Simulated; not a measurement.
# Hf2CO2 (MXene monolayer): the G0W0 gap against the k mesh

How dense a mesh does GW need for Hf2CO2 (MXene monolayer), and how does the time grow?

Calculated with an electronic-structure code; G0W0 on PBE, plane waves, PAW; PAW set soft_1.

### Step 1. Set-up

The cell holds 5 atoms: 1 C, 2 Hf and 2 O. Cell: a = 3.275 Å, b = 3.275 Å, c = 32.500 Å, α = 90.0°, β = 90.0°, γ = 120.0°. It derives from C1Hf2O2. Vacuum lies along c.

The structure was relaxed with PBE. The runs that relaxed it are not among those shown. Spin-orbit coupling is left out unless a step names it. The Coulomb interaction is cut off across the vacuum.

### Step 2. The 3×3×1 mesh

Now the one-shot GW correction: screening in the RPA, then the self-energy of the levels asked for. This step takes PAW set soft_1 files.

input.yaml reads:

```yaml
crystal:
  lattice:
    - [3.2745660404, 0.0, 0.0]
    - [-1.6372830202, 2.8358573773, 0.0]
    - [0.0, 0.0, 32.5]
  atoms:
    - { symbol: C, position: [0.0, 0.0, 0.5] }
    - { symbol: Hf, position: [0.3333333333, 0.6666666667, 0.5424288246] }
    - { symbol: Hf, position: [0.6666666667, 0.3333333333, 0.4575711754] }
    - { symbol: O, position: [0.6666666667, 0.3333333333, 0.5711778524] }
    - { symbol: O, position: [0.3333333333, 0.6666666667, 0.4288221476] }
  periodic: [true, true, false]
kpoints:
  mp_grid: { grid: [3, 3, 1] }
hamiltonian:
  xc: pbe
  pseudopotentials: { kind: paw, paw: { folder: soft_1 } }
scf:
  occupations: { method: fixed }
gw:
  n_empty_bands: 206
  ecut_chi: 45.0
  qp_bands: [v2, c2]
  qp_kpoints: band_edges
  screening: { model: contour_deformation }
```

Run with:

```bash
> dft run input.yaml --threads 2 --pin off --max-ram 73728MiB --backend cuda --events-out ev --progress --plain --runs-dir out --devices 1 --max-vram 13GiB
```

Numbers of over 12 decimals in the logs are rounded to 6 here.

Log:

```text
GPUs: using 1 of 1 available (devices: 1).
Engine: dft, x86_64-unknown-linux-gnu
Pseudopotentials: kind: paw
Pseudopotential: C, paw, valence charge 4, recommended cutoff 420 eV (normal), soft_1/C.paw
Pseudopotential: Hf, paw, valence charge 26, recommended cutoff 420 eV (normal), soft_1/Hf.paw
Pseudopotential: O, paw, valence charge 6, recommended cutoff 420 eV (normal), soft_1/O.paw
Functional definition: PBE
  parameter kappa = 0.804
  parameter beta = 0.066725
  exchange = pbe_x(kappa = kappa, mu = beta*pi^2/3)
  correlation = pbe_c(beta = beta)
device memory: the entry about to start is reckoned to put 2.8 GiB on a device that reports 61.7 GiB free (of which the cap on the GPU budget leaves the run 13.0 GiB)
GPU FFT provider: cuFFT
GPU libraries: cuBLAS 13.8.2, cuFFT 12.4.0, cuSOLVER 12.3.4
Crystal: 5 atoms, lattice volume = 301.802 Å³
Basis set: ecut = 420 eV, 6049 PW (Γ)
Bands: 41, of which v1, the nominal top of the filled ones, is band 34 counted from 1 (33 counted from 0)
Symmetry: 12 space group operations
Space group: P-3m1 (ITA 164), of the structure as read, at distance tolerance 6.7e-5 Å
k-points: 3 of 9
Non-local potential: C, projectors of the file, l = 0: 2, l = 1: 2, l = 2: 1
Non-local potential: Hf, projectors of the file, l = 0: 3, l = 1: 2, l = 2: 2, l = 3: 3
Non-local potential: O, projectors of the file, l = 0: 2, l = 1: 2, l = 2: 1
PAW form: soft (Blöchl's): semilocal exchange-correlation on the pseudo side does not see the compensation charge
PAW one-centre angular grid: C, 110 points (default); XC on 64 Gauss nodes
PAW one-centre angular grid: Hf, 590 points (default); XC on 64 Gauss nodes
PAW one-centre angular grid: O, 110 points (default); XC on 64 Gauss nodes
Initial density: superposition of atomic densities (neutral atoms: chi_scale 0, normalization atom)
Initial wavefunctions: pseudopotential atomic-orbital guess
GPU buffer pool allocated for 129600 grid points (all kernels)
GPU transforms: local potential and band sums: pruned to the plane-wave sphere, on 24×24×225
Functional: x = pbe(κ = 0.804, μ = 0.219515), c = pbe(β = 0.066725)
SCF iter   1: F=—  HF=-32842.956298 eV  |F-HF|=—  |Δ(HF+E_count)|=         —  Δρ=7.98e-2  dr2=2.44e1  ethr=3.10e-3  ⟨swp⟩=6.3  Hψ=596  notcnv=0  defer=13
preconditioner: auto → Resta (q_TF=auto, 2.128 Å⁻¹)  ε∞=2.0  [insulator: Δε(μ)=3.519 eV  Ē_g=17.347 eV  n_scr=22 (ndim 8)  ℏωp=17.1 eV  f_vac=0.761  ε∞_Penn≈2.0  vacuum switching on, ρ_ref=2.2e-2 e/Å³]
SCF iter   2: F=—  HF=-32837.195885 eV  |F-HF|=—  |Δ(HF+E_count)|=    5.76e0  Δρ=4.21e-2  dr2=3.57e0  ethr=3.10e-3  ⟨swp⟩=5.0  Hψ=404  notcnv=0  defer=13
SCF iter   3: F=—  HF=-32836.461045 eV  |F-HF|=—  |Δ(HF+E_count)|=   7.35e-1  Δρ=1.26e-2  dr2=4.58e-1  ethr=3.10e-3  ⟨swp⟩=3.0  Hψ=251  notcnv=0  defer=11
SCF iter   4: F=—  HF=-32836.399199 eV  |F-HF|=—  |Δ(HF+E_count)|=   6.18e-2  Δρ=8.15e-3  dr2=1.49e-1  ethr=6.73e-4  ⟨swp⟩=4.0  Hψ=324  notcnv=0  defer=15
SCF iter   5: F=—  HF=-32836.387493 eV  |F-HF|=—  |Δ(HF+E_count)|=   1.17e-2  Δρ=1.53e-3  dr2=5.70e-3  ethr=2.19e-4  ⟨swp⟩=4.7  Hψ=245  notcnv=0  defer=15
SCF iter   6: F=—  HF=-32836.386149 eV  |F-HF|=—  |Δ(HF+E_count)|=   1.34e-3  Δρ=6.34e-4  dr2=7.66e-4  ethr=8.38e-6  ⟨swp⟩=4.7  Hψ=385  notcnv=0  defer=14
SCF iter   7: F=—  HF=-32836.386221 eV  |F-HF|=—  |Δ(HF+E_count)|=   7.25e-5  Δρ=2.09e-4  dr2=1.78e-4  ethr=1.13e-6  ⟨swp⟩=3.0  Hψ=241  notcnv=0  defer=14
SCF iter   8: F=—  HF=-32836.386211 eV  |F-HF|=—  |Δ(HF+E_count)|=   9.86e-6  Δρ=6.72e-5  dr2=1.53e-5  ethr=2.61e-7  ⟨swp⟩=3.3  Hψ=284  notcnv=0  defer=14
SCF iter   9: F=—  HF=-32836.386217 eV  |F-HF|=—  |Δ(HF+E_count)|=   5.71e-6  Δρ=1.58e-5  dr2=5.67e-7  ethr=2.25e-8  ⟨swp⟩=4.3  Hψ=302  notcnv=0  defer=14
SCF iter  10: F=-32836.386217 eV  HF=-32836.386217 eV  |F-HF|=3.44e-8  |Δ(HF+E_count)|=   2.07e-7  Δρ=3.98e-6  dr2=2.48e-8  ethr=1.47e-10  ⟨swp⟩=26.7  Hψ=1171  notcnv=0
SCF 1 converged in 10 iterations: F = -32836.386217 eV  dr2 = 2.48e-8
[...]
device memory: the entry about to start is reckoned to put 3.7 GiB on a device that reports 61.6 GiB free (of which the cap on the GPU budget leaves the run 13.0 GiB)
NSCF: frozen V_eff on 3 k-points
[...]
device memory: the entry about to start is reckoned to put 3.0 GiB on a device that reports 61.1 GiB free (of which the cap on the GPU budget leaves the run 13.0 GiB)
NSCF: frozen V_eff on 3 k-points
G₀W₀ screening: q 1/3
[... further progress lines ...]
device memory: the entry about to start is reckoned to put 1.2 GiB on a device that reports 59.8 GiB free (of which the cap on the GPU budget leaves the run 13.0 GiB)
NSCF: frozen V_eff on 1 k-points
SCF converged after 10 iterations
Free energy (F): -32836.386217 eV
Harris-Foulkes:  -32836.386217 eV  (|F-HF|=3.44e-8)
Internal energy: -32836.386217 eV  (E = F + TS)
E sigma→0 (E₀):  -32836.386217 eV
Fermi energy:    -5.201576 eV
--- Per-component energies (eV) ---
  E_band       = -1458.145685
  E_kinetic    = 1233.971285
  E_local      = -296357.227626  (includes V_loc(G=0)·N_el)
  E_nonlocal   = 253.025382
  E_hartree    = 147190.629156
  E_xc         = -722.980261
  E_vxc        = -749.970519  (∫ρ·V_xc dr)
  E_paw        = -15823.686391  (= ΣΔE_a)
  E_vpaw       = -219.201985  (= ΣTr[D̂ρ^β])
  E_aug_tail   = 0.001622  (compensation charges beyond the density's cutoff)
  E_ewald      = 131389.880616
  E_smearing   = -0.000000  (= −TS)
  E_closure    = 0.000000  (closes the sum)
  Σ components = -32836.386217   (vs F -32836.386217, Δ=0.00e0)
--- Band table (eV) ---
  k-point 0: bands = [... 30 lower, -9.5601, -6.6353, -5.2016, -5.2016, -3.0384, -3.0384, -2.6892, -1.3909, ... 3 higher]
  k-point 1: bands = [... 30 lower, -9.3214, -7.9349, -6.6792, -6.3843, -4.0531, -1.6909, -1.0879, -0.8352, ... 3 higher]
  k-point 2: bands = [... 30 lower, -9.1984, -7.6794, -7.6789, -7.6789, -2.7141, -1.7319, -1.7319, -0.8086, ... 3 higher]
--- G₀W₀: contour deformation, 7 samples at zero and on the imaginary axis and 1 off it, 9 q-points, 206 empty bands' worth ---
  eigenvalues of the whole cell's RPA ε∞ on this k-mesh (on a slab, of 1 + 4πα/V) = 1.1668, 4.9588, 4.9588; static W/v taken at q = 0 is 0.401596
  gw.qp_kpoints: band_edges: 3 of 3 stored k-points solved, in 1 pass; an edge of the gap read off the rows below is read off those points alone
  `?` marks the rows in doubt; gw_qp.tsv's column doubts and the gw_qp event give each row's grounds
    ik  band        ε_KS         Σx   Σc(E_QP)       V_xc       Z   E_QP_lin       E_QP  E_QP is
     0    33     -5.2016   -20.1976     2.7587   -17.6570  0.7236    -4.9849    -4.9835  root
     0    34     -5.2016   -20.1976     2.7587   -17.6570  0.7236    -4.9849    -4.9835  root
     0    35     -3.0384   -11.3141    -4.6568   -16.8217  0.7362    -2.1558    -2.1875  root
     0    36     -3.0384   -11.3141    -4.6568   -16.8217  0.7362    -2.1558    -2.1875  root
     1    33     -6.6792   -20.5273     3.1182   -17.4983  0.7168    -6.5903    -6.5900  root
     1    34     -6.3843   -19.2044     2.7432   -16.5589  0.7185    -6.2868    -6.2866  root
     1    35     -4.0531   -12.3303    -3.6281   -16.6180  0.7363    -3.3782    -3.3936  root
     1    36     -1.6909   -10.9776    -4.7686   -16.7819  0.6959    -0.8404    -0.6552  root ?
     2    33     -7.6789   -21.5716     3.7440   -17.8090  0.7056    -7.6976    -7.6975  root
     2    34     -7.6789   -21.5716     3.7440   -17.8090  0.7056    -7.6976    -7.6975  root
     2    35     -2.7141   -12.0191    -4.4469   -17.2942  0.7322    -1.8578    -1.8859  root
     2    36     -1.7319   -10.7908    -4.8528   -16.4881  0.7295    -0.8563    -0.8874  root
```

The job ended after 7.8 s (1 × NVIDIA H100 80GB HBM3 (shared by 6 runs) with 2 threads of AMD EPYC 7R13 (Zen 3), shared host; peak memory 1.2 GiB; 4.8 s of CPU time).

Numbers from this step:

```
bands summed                                 : 240
plane waves in the screening matrix          : 197
q-points in the mesh                         : 9
G0W0 gap on the mesh                         : 1.590 eV
k of the valence top                         : 0, 0, 0
k of the conduction bottom                   : 0, 0.3333, 0
starting gap on the mesh                     : 1.148 eV
Z at the valence top                         : 0.7236
Z at the conduction bottom                   : 0.7363
least direct G0W0 gap on the computed points : 2.796 eV
```

The gap on the mesh goes from 1.15 eV to 1.59 eV, a correction of +0.44 eV. Between the two edge states, bare exchange in place of the xc potential would open the gap by 6.83 eV, and correlation takes back 6.39 eV.

### Step 3. The 6×6×1 mesh

A second mesh at equal bands and cutoff isolates the sampling error.

input.yaml, as its differences from that of step 2:

```diff
@@ -13,3 +13,3 @@
 kpoints:
-  mp_grid: { grid: [3, 3, 1] }
+  mp_grid: { grid: [6, 6, 1] }
 hamiltonian:
```

Log:

```text
GPUs: using 1 of 1 available (devices: 1).
[...]
GPU FFT provider: cuFFT
GPU libraries: cuBLAS 13.8.2, cuFFT 12.4.0, cuSOLVER 12.3.4
Crystal: 5 atoms, lattice volume = 301.802 Å³
Basis set: ecut = 420 eV, 6049 PW (Γ)
Bands: 41, of which v1, the nominal top of the filled ones, is band 34 counted from 1 (33 counted from 0)
[... 1 set-up line as in the run before ...]
[...]
k-points: 7 of 36
[...]
GPU buffer pool allocated for 129600 grid points (all kernels)
[...]
SCF iter   1: F=—  HF=-32843.032655 eV  |F-HF|=—  |Δ(HF+E_count)|=         —  Δρ=7.94e-2  dr2=2.40e1  ethr=3.10e-3  ⟨swp⟩=6.4  Hψ=1381  notcnv=0  defer=33
[...]
SCF iter  10: F=-32836.587471 eV  HF=-32836.587471 eV  |F-HF|=1.99e-9  |Δ(HF+E_count)|=   4.85e-9  Δρ=3.33e-6  dr2=2.42e-8  ethr=1.47e-10  ⟨swp⟩=23.1  Hψ=2327  notcnv=0
SCF 1 converged in 10 iterations: F = -32836.587471 eV  dr2 = 2.42e-8
[...]
0    33     -5.3226   -19.7724     2.1788   -17.6631  0.7453    -5.2532    -5.2530  root
     0    34     -5.3226   -19.7724     2.1788   -17.6631  0.7453    -5.2532    -5.2530  root
     0    35     -3.0910   -11.6040    -4.2286   -16.8285  0.7571    -2.0563    -2.0951  root
     0    36     -3.0910   -11.6040    -4.2286   -16.8285  0.7571    -2.0563    -2.0951  root
     1    33     -6.3409   -21.4387     3.0747   -18.2229  0.7347    -6.4824    -6.4818  root
     1    34     -6.0279   -18.8279     2.0341   -16.7990  0.7428    -6.0228    -6.0228  root
     1    35     -3.5275   -11.8367    -3.7960   -16.5429  0.7579    -2.5878    -2.6173  root
     1    36     -2.2008   -12.1054    -4.4165   -17.5700  0.7426    -1.1046    -1.1526  root
[...]
6    33     -7.7475   -21.8294     3.6927   -17.9362  0.7120    -7.9493    -7.9480  root
     6    34     -7.7475   -21.8294     3.6927   -17.9362  0.7120    -7.9493    -7.9480  root
     6    35     -2.7628   -11.9952    -4.2784   -17.3021  0.7492    -1.6888    -1.7343  root
     6    36     -1.7788   -10.8199    -4.6874   -16.5027  0.7403    -0.7399    -0.7833  root
[key lines of the parts left out:]
SCF converged after 10 iterations
Free energy (F): -32836.587471 eV
Fermi energy:    -5.322554 eV
```

It took 9.5 s on 1 × NVIDIA H100 80GB HBM3 (shared by 6 runs) with 2 threads; peak memory 1.4 GiB.

Numbers from this step:

```yaml
bands_summed: 240
plane_waves_in_the_screening_matrix: 197
q_points_in_the_mesh: 36
g0w0_gap_on_the_mesh: 1.749 eV
k_of_the_valence_top: 0, 0, 0
k_of_the_conduction_bottom: 0, -0.5, 0
starting_gap_on_the_mesh: 0.9794 eV
z_at_the_valence_top: 0.7453
z_at_the_conduction_bottom: 0.7575
least_direct_g0w0_gap_on_the_computed_points: 3.031 eV
```

Against the run with 3×3×1 mesh, 206 empty bands, screening to 45 eV, PAW set soft_1 files, the gap moves by +0.16 eV, while the start moved by −0.17 eV. A band edge is found at another k point on this mesh.

### Step 4. The 9×9×1 mesh

input.yaml, as its differences from that of step 3:

```diff
@@ -13,3 +13,3 @@
 kpoints:
-  mp_grid: { grid: [6, 6, 1] }
+  mp_grid: { grid: [9, 9, 1] }
 hamiltonian:
```

Log:

```text
GPUs: using 1 of 1 available (devices: 1).
[...]
GPU FFT provider: cuFFT
GPU libraries: cuBLAS 13.8.2, cuFFT 12.4.0, cuSOLVER 12.3.4
Crystal: 5 atoms, lattice volume = 301.802 Å³
Basis set: ecut = 420 eV, 6049 PW (Γ)
Bands: 41, of which v1, the nominal top of the filled ones, is band 34 counted from 1 (33 counted from 0)
[... 1 set-up line as in the run before ...]
[...]
k-points: 12 of 81
[...]
1    36     -2.5909   -12.1097    -4.1662   -17.3367  0.7544    -1.4865    -1.5300  root
[...]
10    33     -7.6557   -20.4530     3.2257   -17.0419  0.7186    -7.8421    -7.8410  root
    10    34     -7.2917   -20.8371     3.2246   -17.3983  0.7294    -7.5070    -7.5059  root
    10    35     -3.0998   -12.0141    -3.9044   -16.9307  0.7558    -2.0486    -2.0877  root
    10    36     -1.8093   -11.3325    -4.5662   -16.9569  0.7416    -0.7081    -0.7511  root
[key lines of the parts left out:]
SCF converged after 11 iterations
Free energy (F): -32836.600543 eV
Fermi energy:    -5.337070 eV
```

Wall time 33 s (1 × NVIDIA H100 80GB HBM3 (shared by 6 runs) with 2 threads); peak memory 1.5 GiB.

Numbers from this step:

* bands summed: 240
* plane waves in the screening matrix: 197
* G0W0 gap on the mesh: 1.846 eV
* k of the valence top: 0, 0, 0
* k of the conduction bottom: 0, 0.4444, 0
* starting gap on the mesh: 1.016 eV
* least direct G0W0 gap on the computed points: 3.140 eV

Against the run with 6×6×1 mesh, 206 empty bands, screening to 45 eV, PAW set soft_1 files, the gap moves by +0.10 eV, while the start moved by +0.04 eV. A band edge is found at another k point on this mesh.

### Step 5. The 12×12×1 mesh

input.yaml, as its differences from that of step 4:

```diff
@@ -13,3 +13,3 @@
 kpoints:
-  mp_grid: { grid: [9, 9, 1] }
+  mp_grid: { grid: [12, 12, 1] }
 hamiltonian:
```

Log:

```text
GPUs: using 1 of 1 available (devices: 1).
[...]
GPU FFT provider: cuFFT
GPU libraries: cuBLAS 13.8.2, cuFFT 12.4.0, cuSOLVER 12.3.4
Crystal: 5 atoms, lattice volume = 301.802 Å³
Basis set: ecut = 420 eV, 6049 PW (Γ)
Bands: 41, of which v1, the nominal top of the filled ones, is band 34 counted from 1 (33 counted from 0)
[... 1 set-up line as in the run before ...]
[...]
k-points: 19 of 144
[...]
1    36     -2.7815   -12.0222    -4.0960   -17.1758  0.7599    -1.6843    -1.7239  root
[...]
17    33     -7.7207   -21.0149     3.4144   -17.3908  0.7171    -7.9319    -7.9305  root
    17    34     -7.4204   -20.7773     3.2523   -17.3027  0.7280    -7.6443    -7.6427  root
    17    35     -2.9684   -11.9507    -4.0289   -17.0190  0.7569    -1.8880    -1.9291  root
    17    36     -1.8449   -11.2424    -4.5491   -16.8478  0.7440    -0.7436    -0.7886  root
[key lines of the parts left out:]
SCF converged after 10 iterations
Free energy (F): -32836.601428 eV
Fermi energy:    -5.338845 eV
```

Run time: 50 s. Hardware: 1 × NVIDIA H100 80GB HBM3 (shared by 6 runs) with 2 threads; peak memory 1.8 GiB; 76 s of CPU time.

Numbers from this step:

```yaml
bands_summed: 240
plane_waves_in_the_screening_matrix: 197
g0w0_gap_on_the_mesh: 1.829 eV
k_of_the_valence_top: 0, 0, 0
k_of_the_conduction_bottom: 0, -0.5, 0
starting_gap_on_the_mesh: 0.9890 eV
least_direct_g0w0_gap_on_the_computed_points: 3.113 eV
```

Against the run with 9×9×1 mesh, 206 empty bands, screening to 45 eV, PAW set soft_1 files, the gap moves by −0.017 eV, while the start moved by −0.03 eV. A band edge is found at another k point on this mesh.

### Step 6. The meshes together

Times are wall times on 1 × NVIDIA H100 80GB HBM3 (shared by 6 runs) with 2 threads of AMD EPYC 7R13 (Zen 3), shared host, good to a factor of about two.

```
   mesh  points  irreducible  start (eV)  G0W0 (eV)  shift (eV)  mean of 1 + 4πα/V (set by the cell height)   time
  3×3×1       9            3       1.148      1.590      +0.441                                        3.69  7.8 s
  6×6×1      36            7       0.979      1.749      +0.770                                        2.70  9.5 s
  9×9×1      81           12       1.016      1.846      +0.830                                        2.48   33 s
12×12×1     144           19       0.989      1.829      +0.840                                        2.43   50 s
```

### Step 7. Results

```json
{"3×3×1": "1.590 eV (shift +0.441)", "6×6×1": "1.749 eV (shift +0.770)", "9×9×1": "1.846 eV (shift +0.830)", "12×12×1": "1.829 eV (shift +0.840)", "settings": "PBE start, 206 empty bands, 45 eV"}
```

What this shows: The shift is +0.44 eV on 3×3×1 and +0.84 eV on 12×12×1. On 12×12×1 the edges lie at Γ and (0.000, 0.500, 0.000), on 9×9×1 at Γ and (0.000, 0.444, 0.000), so these two shifts belong to different pairs of states. The mean of 1 + 4πα/V (set by the cell height) ranges from 2.43 to 3.69 and ends at 2.43; the coarsest mesh overstates it. The starting gap changes too, by 0.17 eV, since the meshes hold different points and converge the density differently. From 9 to 144 points the time grows 6.4-fold. Bands and cutoff are modest here, so the values stand off the basis limit. The many-body steps are scalar-relativistic: spin-orbit coupling is not in them.

[Paths, hosts, dates, memory and timing lines, banners, echoed tables and standing remarks are left out of the program output.]

[Logs are printed without paths, hosts, clocks, repeated set-up lines and the standing remarks that a program may print on its own settings, such as how far it seeks lower states.]

[Runs of the session that timed out or met a known fault of the program may be left out.]

[Cells called generated may have been cut or substituted from an entry of the Crystallography Open Database or the Materials Project.]

[Hosts, paths, dates, database ids (printed as entryN), source tags and the programs' standing remarks are cut or masked in the printed files.]
